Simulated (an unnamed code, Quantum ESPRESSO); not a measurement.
# STM maps of silicene, 3×3 cell, one Si replaced by P, part 2 of 5

What would a tunnelling microscope show on silicene, 3×3 cell, one Si replaced by P at either bias?

Quantum ESPRESSO 7.5; plane-wave DFT, PBE, GBRV ultrasoft pseudopotentials; geometry and cross-check by the unnamed code with PAW datasets.

So far. Step 2 (Relaxation with the unnamed code): The relaxation lowers the energy by 4 meV an atom.

**3. SCF with pw.x**

The faces differ, yet the run goes without a dipole correction: the window maps sit close to the surface, but its vacuum levels are no clean work functions.

Level of this step: plane-wave DFT, PBE, GBRV ultrasoft pseudopotentials (Quantum ESPRESSO 7.5).

scf.in

```
&control
  prefix = 'scf'
  outdir = './out'
  pseudo_dir = './pseudo'
  calculation = 'scf'
  tprnfor = .true.
/
&system
  ibrav = 0
  nat = 18
  ntyp = 2
  ecutwfc = 40
  ecutrho = 200
  occupations = 'smearing'
  smearing = 'gaussian'
  degauss = 0.01
  nspin = 2
  starting_magnetization(2) = 0.17
/
&electrons
  conv_thr = 1e-07
  mixing_beta = 0.4
  electron_maxstep = 120
  mixing_mode = 'local-TF'
/
ATOMIC_SPECIES
  Si  28.0850  si_pbe_v1.uspp.F.UPF
  P   30.9738  p_pbe_v1.5.uspp.F.UPF
CELL_PARAMETERS angstrom
  11.60999999997845 0.00000000000000 0.00000000000000
  -5.80499999998922 10.05455493791867 0.00000000000000
  0.00000000000000 0.00000000000000 15.45000000000000
ATOMIC_POSITIONS crystal
  Si  0.219930028968 0.113403304365 0.482410149772
  Si  0.219930028968 0.439860057937 0.482410149772
  Si  0.221890190466 0.777611761900 0.482998055153
  Si  0.555721571434 0.111443142867 0.482998055153
  Si  0.555824664468 0.444578998901 0.484924181573
  Si  0.555721571434 0.777611761900 0.482998055153
  Si  0.893473275397 0.113403304365 0.482410149772
  Si  0.888754334433 0.444578998901 0.484924181573
  Si  0.888754334433 0.777508668866 0.484924181573
  P   0.111111111111 0.222222222222 0.524432083634
  Si  0.111040162247 0.553985716444 0.516026365135
  Si  0.111040162247 0.890387779136 0.516026365135
  Si  0.442945554197 0.222293171086 0.516026365135
  Si  0.442945554197 0.553985716444 0.516026365135
  Si  0.444444444444 0.888888888889 0.512661213659
  Si  0.779347616889 0.222293171086 0.516026365135
  Si  0.777777777778 0.555555555556 0.515751352403
  Si  0.779347616889 0.890387779136 0.516026365135
K_POINTS automatic
  3 3 1 0 0 0
```

The run is started by

```
OMP_NUM_THREADS=1 mpirun -n 4 pw.x -nk 1 -in scf.in > scf.out
```

Output:

```text
Program PWSCF v.7.5 starts
[citation notice left out]

     Parallel version (MPI & OpenMP), running on       4 processor cores
     Number of MPI processes:                 4
     Threads/MPI process:                     1

     MPI processes distributed on     1 nodes
[...]
Current dimensions of program PWSCF are:
     Max number of different atomic species (ntypx) = 10
     Max number of k-points (npk) =  40000
     Max angular momentum in pseudopotentials (lmaxx) =  4
     Message from routine setup:
     using ibrav=0 with symmetry is DISCOURAGED, use correct ibrav instead

     R & G space division:  proc/nbgrp/npool/nimage =       4
     Subspace diagonalization in iterative solution of the eigenvalue problem:
     a serial algorithm will be used

     Parallelization info
     --------------------
     sticks:   dense  smooth     PW     G-vecs:    dense   smooth      PW
     Min        1661    1329    353               145408   104017   14241
     Max        1663    1330    355               145411   104022   14242
     Sum        6649    5317   1417               581639   416073   56965

     Using Slab Decomposition

     bravais-lattice index     =            0
     lattice parameter (alat)  =      21.9397  a.u.
     unit-cell volume          =   12170.8289 (a.u.)^3
     number of atoms/cell      =           18
     number of atomic types    =            2
     number of electrons       =        73.00
     number of Kohn-Sham states=           44
     kinetic-energy cutoff     =      40.0000  Ry
     charge density cutoff     =     200.0000  Ry
     scf convergence threshold =      1.0E-07
     mixing beta               =       0.4000
     number of iterations used =            8  local-TF  mixing
     Exchange-correlation=  SLA  PW   PBX  PBC
                           (   1   4   3   4   0   0   0)

     celldm(1)=  21.939720  celldm(2)=   0.000000  celldm(3)=   0.000000
     celldm(4)=   0.000000  celldm(5)=   0.000000  celldm(6)=   0.000000

     crystal axes: (cart. coord. in units of alat)
               a(1) = (   1.000000   0.000000   0.000000 )
               a(2) = (  -0.500000   0.866025   0.000000 )
               a(3) = (   0.000000   0.000000   1.330749 )

     reciprocal axes: (cart. coord. in units 2 pi/alat)
               b(1) = (  1.000000  0.577350 -0.000000 )
               b(2) = (  0.000000  1.154701  0.000000 )
               b(3) = (  0.000000 -0.000000  0.751456 )

     PseudoPot. # 1 for Si read from file:
     ./pseudo/si_pbe_v1.uspp.F.UPF
     Pseudo is Ultrasoft + core correction, Zval =  4.0
     Generated by new atomic code, or converted to UPF format
     Using radial grid of  899 points,  6 beta functions with:
                l(1) =   0
                l(2) =   0
                l(3) =   1
                l(4) =   1
                l(5) =   2
                l(6) =   2
     Q(r) pseudized with  8 coefficients,  rinner =    0.900   0.900   0.900
                                                       0.900   0.900

     PseudoPot. # 2 for P  read from file:
     ./pseudo/p_pbe_v1.5.uspp.F.UPF
     Pseudo is Ultrasoft + core correction, Zval =  5.0
     Generated by new atomic code, or converted to UPF format
     Using radial grid of  903 points,  6 beta functions with:
                l(1) =   0
                l(2) =   0
                l(3) =   1
                l(4) =   1
                l(5) =   2
                l(6) =   2
     Q(r) pseudized with  8 coefficients,  rinner =    1.300   1.300   1.300
                                                       1.300   1.300

     atomic species   valence    mass     pseudopotential
     Si                4.00    28.08500     Si( 1.00)
     P                 5.00    30.97380     P ( 1.00)

     Starting magnetic structure
     atomic species   magnetization
     Si              0.000
     P               0.170

      6 Sym. Ops. (no inversion) found ( 4 have fractional translation)

   Cartesian axes

     site n.     atom                  positions (alat units)
         1        Si     tau(   1) = (   0.1632284   0.0982101   0.6419670  )
         2        Si     tau(   2) = (  -0.0000000   0.3809300   0.6419670  )
         3        Si     tau(   3) = (  -0.1669157   0.6734315   0.6427493  )
         4        Si     tau(   4) = (   0.5000000   0.0965126   0.6427493  )
         5        Si     tau(   5) = (   0.3335352   0.3850167   0.6453125  )
         6        Si     tau(   6) = (   0.1669157   0.6734315   0.6427493  )
         7        Si     tau(   7) = (   0.8367716   0.0982101   0.6419670  )
         8        Si     tau(   8) = (   0.6664648   0.3850167   0.6453125  )
         9        Si     tau(   9) = (   0.5000000   0.6733423   0.6453125  )
        10        P      tau(  10) = (   0.0000000   0.1924501   0.6978877  )
        11        Si     tau(  11) = (  -0.1659527   0.4797657   0.6867018  )
        12        Si     tau(  12) = (  -0.3341537   0.7710984   0.6867018  )
        13        Si     tau(  13) = (   0.3317990   0.1925115   0.6867018  )
        14        Si     tau(  14) = (   0.1659527   0.4797657   0.6867018  )
        15        Si     tau(  15) = (  -0.0000000   0.7698004   0.6822236  )
        16        Si     tau(  16) = (   0.6682010   0.1925115   0.6867018  )
        17        Si     tau(  17) = (   0.5000000   0.4811252   0.6863358  )
        18        Si     tau(  18) = (   0.3341537   0.7710984   0.6867018  )

     number of k points=     3  Gaussian smearing, width (Ry)=  0.0100
                       cart. coord. in units 2pi/alat
        k(    1) = (   0.0000000   0.0000000   0.0000000), wk =   0.1111111
        k(    2) = (   0.0000000   0.3849002   0.0000000), wk =   0.6666667
        k(    3) = (   0.3333333   0.5773503   0.0000000), wk =   0.2222222

     Dense  grid:   581639 G-vectors     FFT dimensions: ( 108, 108, 135)

     Smooth grid:   416073 G-vectors     FFT dimensions: (  90,  90, 120)

     Generating pointlists ...
     new r_m :   0.0811 (alat units)  1.7788 (a.u.) for type    1
     new r_m :   0.0811 (alat units)  1.7793 (a.u.) for type    2

     Initial potential from superposition of free atoms

     starting charge      72.9884, renormalised to      73.0000

     negative rho (up, down):  2.227E-03 2.229E-03
     Starting wfcs are   72 randomized atomic wfcs

[...]
negative rho (up, down):  2.853E-03 2.851E-03

[...]
total energy              =    -177.82845006 Ry
     estimated scf accuracy    <       0.00001936 Ry

     total magnetization       =     0.02 Bohr mag/cell
     absolute magnetization    =     0.04 Bohr mag/cell

     iteration # 11     ecut=    40.00 Ry     beta= 0.40
[...]
negative rho (up, down):  2.933E-03 2.931E-03

[...]
total energy              =    -177.82845679 Ry
     estimated scf accuracy    <       0.00000134 Ry

     total magnetization       =     0.02 Bohr mag/cell
     absolute magnetization    =     0.03 Bohr mag/cell

     iteration # 12     ecut=    40.00 Ry     beta= 0.40
[...]
negative rho (up, down):  2.979E-03 2.978E-03

[...]
total energy              =    -177.82845862 Ry
     estimated scf accuracy    <       0.00000040 Ry

     total magnetization       =     0.02 Bohr mag/cell
     absolute magnetization    =     0.03 Bohr mag/cell

     iteration # 13     ecut=    40.00 Ry     beta= 0.40
[...]
negative rho (up, down):  3.019E-03 3.018E-03

     Magnetic moment per site  (integrated on atomic sphere of radius R)
     atom   1 (R=0.081)  charge=  1.6139  magn=  0.0008
     atom   2 (R=0.081)  charge=  1.6139  magn=  0.0008
     atom   3 (R=0.081)  charge=  1.6320  magn=  0.0004
     atom   4 (R=0.081)  charge=  1.6320  magn=  0.0004
     atom   5 (R=0.081)  charge=  1.6446  magn=  0.0010
     atom   6 (R=0.081)  charge=  1.6320  magn=  0.0004
     atom   7 (R=0.081)  charge=  1.6139  magn=  0.0008
     atom   8 (R=0.081)  charge=  1.6446  magn=  0.0010
     atom   9 (R=0.081)  charge=  1.6446  magn=  0.0010
     atom  10 (R=0.081)  charge=  2.6163  magn=  0.0013
     atom  11 (R=0.081)  charge=  1.6328  magn= -0.0003
     atom  12 (R=0.081)  charge=  1.6328  magn= -0.0003
     atom  13 (R=0.081)  charge=  1.6328  magn= -0.0003
     atom  14 (R=0.081)  charge=  1.6328  magn= -0.0003
     atom  15 (R=0.081)  charge=  1.6437  magn= -0.0002
     atom  16 (R=0.081)  charge=  1.6328  magn= -0.0003
     atom  17 (R=0.081)  charge=  1.6448  magn= -0.0004
     atom  18 (R=0.081)  charge=  1.6328  magn= -0.0003

[...]
End of self-consistent calculation

 ------ SPIN UP ------------

          k = 0.0000 0.0000 0.0000 ( 52007 PWs)   bands (ev):

   -14.4347 -13.0792 -12.2509 -12.2509 -12.1483 -12.1441 -12.1441 -10.6775
   -10.2785 -10.2785 -10.1650  -8.5236  -8.2924  -8.2924  -8.0183  -8.0183
    -7.9851  -6.9313  -6.9313  -5.8491  -5.2447  -5.2447  -4.9468  -4.7580
    -4.7070  -4.7070  -4.6632  -4.3468  -4.3468  -4.2679  -4.2679  -4.2519
    -3.6917  -3.6917  -2.7992  -2.4602  -2.4602  -2.4007  -1.6019  -1.2941
    -1.2941  -1.2561  -1.0622  -1.0622

          k = 0.0000 0.3849 0.0000 ( 52016 PWs)   bands (ev):

   -14.4225 -13.0885 -12.6683 -12.4636 -12.0058 -11.6903 -11.4762 -11.1836
   -10.9920  -9.7662  -9.5303  -9.4353  -8.9180  -8.8468  -7.5756  -7.5065
    -6.7749  -6.5364  -6.4361  -5.8755  -5.6386  -5.6064  -5.1684  -5.1643
    -5.0785  -4.9937  -4.7190  -4.6059  -4.5673  -4.3990  -4.0520  -3.9274
    -3.8059  -3.6378  -3.3034  -3.1511  -2.0338  -1.7800  -1.7139  -1.3831
    -1.2582  -1.2112  -0.7712  -0.5912

          k = 0.3333 0.5774 0.0000 ( 52026 PWs)   bands (ev):

   -14.4163 -12.9820 -12.9798 -12.2888 -11.8455 -11.7930 -11.3268 -11.1840
   -11.0796  -9.8263  -9.6851  -9.6526  -8.6840  -8.6032  -8.3771  -6.6072
    -6.3709  -6.1741  -5.9287  -5.9007  -5.8914  -5.8647  -5.5986  -5.5907
    -5.3758  -5.0065  -4.9859  -4.6196  -4.4425  -4.3439  -4.2449  -3.9331
    -3.8894  -3.4692  -3.3595  -3.2553  -2.0720  -1.8767  -1.8458  -1.1541
    -0.9825  -0.8225  -0.6702  -0.5976

 ------ SPIN DOWN ----------

          k = 0.0000 0.0000 0.0000 ( 52007 PWs)   bands (ev):

   -14.4328 -13.0785 -12.2500 -12.2500 -12.1477 -12.1436 -12.1436 -10.6772
   -10.2768 -10.2768 -10.1655  -8.5222  -8.2920  -8.2920  -8.0175  -8.0175
    -7.9845  -6.9308  -6.9308  -5.8461  -5.2440  -5.2440  -4.9441  -4.7576
    -4.7066  -4.7066  -4.6629  -4.3447  -4.3447  -4.2667  -4.2667  -4.2503
    -3.6913  -3.6913  -2.7979  -2.4556  -2.4556  -2.4020  -1.6007  -1.2933
    -1.2933  -1.2535  -1.0615  -1.0615

          k = 0.0000 0.3849 0.0000 ( 52016 PWs)   bands (ev):

   -14.4206 -13.0879 -12.6678 -12.4630 -12.0049 -11.6897 -11.4756 -11.1830
   -10.9913  -9.7645  -9.5299  -9.4349  -8.9174  -8.8463  -7.5746  -7.5059
    -6.7742  -6.5358  -6.4353  -5.8735  -5.6372  -5.6058  -5.1678  -5.1640
    -5.0767  -4.9934  -4.7175  -4.6052  -4.5658  -4.3985  -4.0496  -3.9268
    -3.8044  -3.6362  -3.3016  -3.1494  -2.0287  -1.7785  -1.7129  -1.3819
    -1.2567  -1.2096  -0.7704  -0.5895

          k = 0.3333 0.5774 0.0000 ( 52026 PWs)   bands (ev):

   -14.4144 -12.9816 -12.9791 -12.2881 -11.8446 -11.7923 -11.3264 -11.1831
   -11.0793  -9.8243  -9.6847  -9.6524  -8.6833  -8.6028  -8.3762  -6.6064
    -6.3689  -6.1732  -5.9281  -5.9002  -5.8912  -5.8637  -5.5983  -5.5904
    -5.3733  -5.0055  -4.9843  -4.6192  -4.4421  -4.3434  -4.2429  -3.9308
    -3.8875  -3.4679  -3.3569  -3.2544  -2.0664  -1.8753  -1.8451  -1.1523
    -0.9811  -0.8200  -0.6690  -0.5969

     the Fermi energy is    -2.0898 ev

!    total energy              =    -177.82845907 Ry
     estimated scf accuracy    <       0.00000010 Ry
     smearing contrib. (-TS)   =      -0.00453211 Ry
     internal energy E=F+TS    =    -177.82392696 Ry

     The total energy is F=E-TS. E is the sum of the following terms:
     one-electron contribution =    -521.90637881 Ry
     hartree contribution      =     270.70251399 Ry
     xc contribution           =     -77.58010574 Ry
     ewald contribution        =     150.96004359 Ry

     total magnetization       =     0.02 Bohr mag/cell
     absolute magnetization    =     0.03 Bohr mag/cell

     convergence has been achieved in  13 iterations

     negative rho (up, down):  3.019E-03 3.018E-03

     Forces acting on atoms (cartesian axes, Ry/au):

     atom    1 type  1   force =     0.00006357   -0.00003670    0.00010100
     atom    2 type  1   force =     0.00000000    0.00007340    0.00010100
     atom    3 type  1   force =    -0.00013669   -0.00007892    0.00016526
     atom    4 type  1   force =    -0.00000000    0.00015783    0.00016526
     atom    5 type  1   force =     0.00008015    0.00004627    0.00016459
     atom    6 type  1   force =     0.00013669   -0.00007892    0.00016526
     atom    7 type  1   force =    -0.00006357   -0.00003670    0.00010100
     atom    8 type  1   force =    -0.00008015    0.00004627    0.00016459
     atom    9 type  1   force =     0.00000000   -0.00009255    0.00016459
     atom   10 type  2   force =     0.00000000    0.00000000    0.00010563
     atom   11 type  1   force =     0.00013438    0.00013240   -0.00018502
     atom   12 type  1   force =     0.00018185    0.00005018   -0.00018502
     atom   13 type  1   force =     0.00004747   -0.00018258   -0.00018502
     atom   14 type  1   force =    -0.00013438    0.00013240   -0.00018502
     atom   15 type  1   force =     0.00000000    0.00000000   -0.00013519
     atom   16 type  1   force =    -0.00004747   -0.00018258   -0.00018502
     atom   17 type  1   force =     0.00000000    0.00000000   -0.00015287
     atom   18 type  1   force =    -0.00018185    0.00005018   -0.00018502

     Total force =     0.000884     Total SCF correction =     0.000204
     SCF correction compared to forces is large: reduce conv_thr to get better values

[...]
=------------------------------------------------------------------------------=
   JOB DONE.
=------------------------------------------------------------------------------=
```

Hardware: 4 MPI ranks of Arm Neoverse V2, shared host.

Read from the output:

| Quantity | Value |
| --- | --- |
| free energy | -2419.4794 eV |
| energy at zero smearing | -2419.4486 eV |
| Fermi energy | -2.090 eV |
| magnetization | 0.02 μB |
| absolute magnetization | 0.03 μB |

**4. Electrostatic potential**

The electrostatic potential (plot_num = 11) is written and averaged over planes.

pot.in

```
&inputpp
  prefix = 'scf'
  outdir = './out'
  filplot = 'pot.dat'
  plot_num = 11
/
```

The run is started by

```
OMP_NUM_THREADS=1 mpirun -n 4 pp.x -in pot.in > pot.out
```

Output:

```text
[banner, memory and clock lines left out]
Program POST-PROC v.7.5 starts

          URL

     ./out/scf.save/

     IMPORTANT: XC functional enforced from input :
     Exchange-correlation= PBE
                           (   1   4   3   4   0   0   0)
     Any further DFT definition will be discarded
     Please, verify this is what you really want

     negative rho (up, down):  3.019E-03 3.018E-03

     Calling punch_plot, plot_num =  11
     Writing data to file  pot.dat
     Message from routine chdens:
     namelist plot not found or invalid, exiting
```

Read from the output:

| Quantity | Value |
| --- | --- |
| slope of the potential above | -0.002097 eV/Å |
| upper vacuum line continued to the top atoms, over the Fermi level | 4.333 eV |
| slope of the potential below | -0.002215 eV/Å |
| lower vacuum line continued to the bottom atoms, over the Fermi level | 4.301 eV |

Electrostatic potential energy of an electron; zero at the Fermi level. The potential energy, planar mean by z:

z (Å), potential energy, planar mean (eV) and a bar from the least value:
```
      0.0        4.3 ##############################
      0.5        4.3 ##############################
      1.0        4.3 ##############################
      1.5        4.3 ##############################
      2.0        4.3 ##############################
      2.5        4.3 ##############################
      3.0        4.3 ##############################
      3.5        4.3 ##############################
      4.0        4.3 ##############################
      4.5        4.3 ##############################
      5.0        4.3 ##############################
      5.5        4.1 ##############################
      6.0        3.5 #############################
      6.5        1.4 #########################
      7.0       -5.1 ##############
      7.5      -13.1 
      8.0      -12.7 #
      8.5       -4.3 ###############
      9.0        1.8 ##########################
      9.5        3.7 #############################
     10.0        4.2 ##############################
     10.5        4.3 ##############################
     11.0        4.3 ##############################
     11.5        4.3 ##############################
     12.0        4.3 ##############################
     12.5        4.3 ##############################
     13.0        4.3 ##############################
     13.5        4.3 ##############################
     14.0        4.3 ##############################
     14.5        4.3 ##############################
     15.0        4.3 ##############################
```

A straight line through the vacuum has a slope of 2 meV/Å; the tail of the density may enter that fit.

(Continued in part 3 of 5.)

[Logs are printed without paths, hosts, clocks, repeated set-up lines and the standing remarks that a program may print on its own settings, such as how far it seeks lower states.]

[Hosts, paths, dates, database ids (printed as entryN), source tags and the programs' standing remarks are cut or masked in the printed files.]

[Maps of the electrostatic potential energy from the unnamed code leave out the sawtooth potential of an applied field or a dipole correction, so their vacuum need not be flat; planar profiles and work functions include it.]
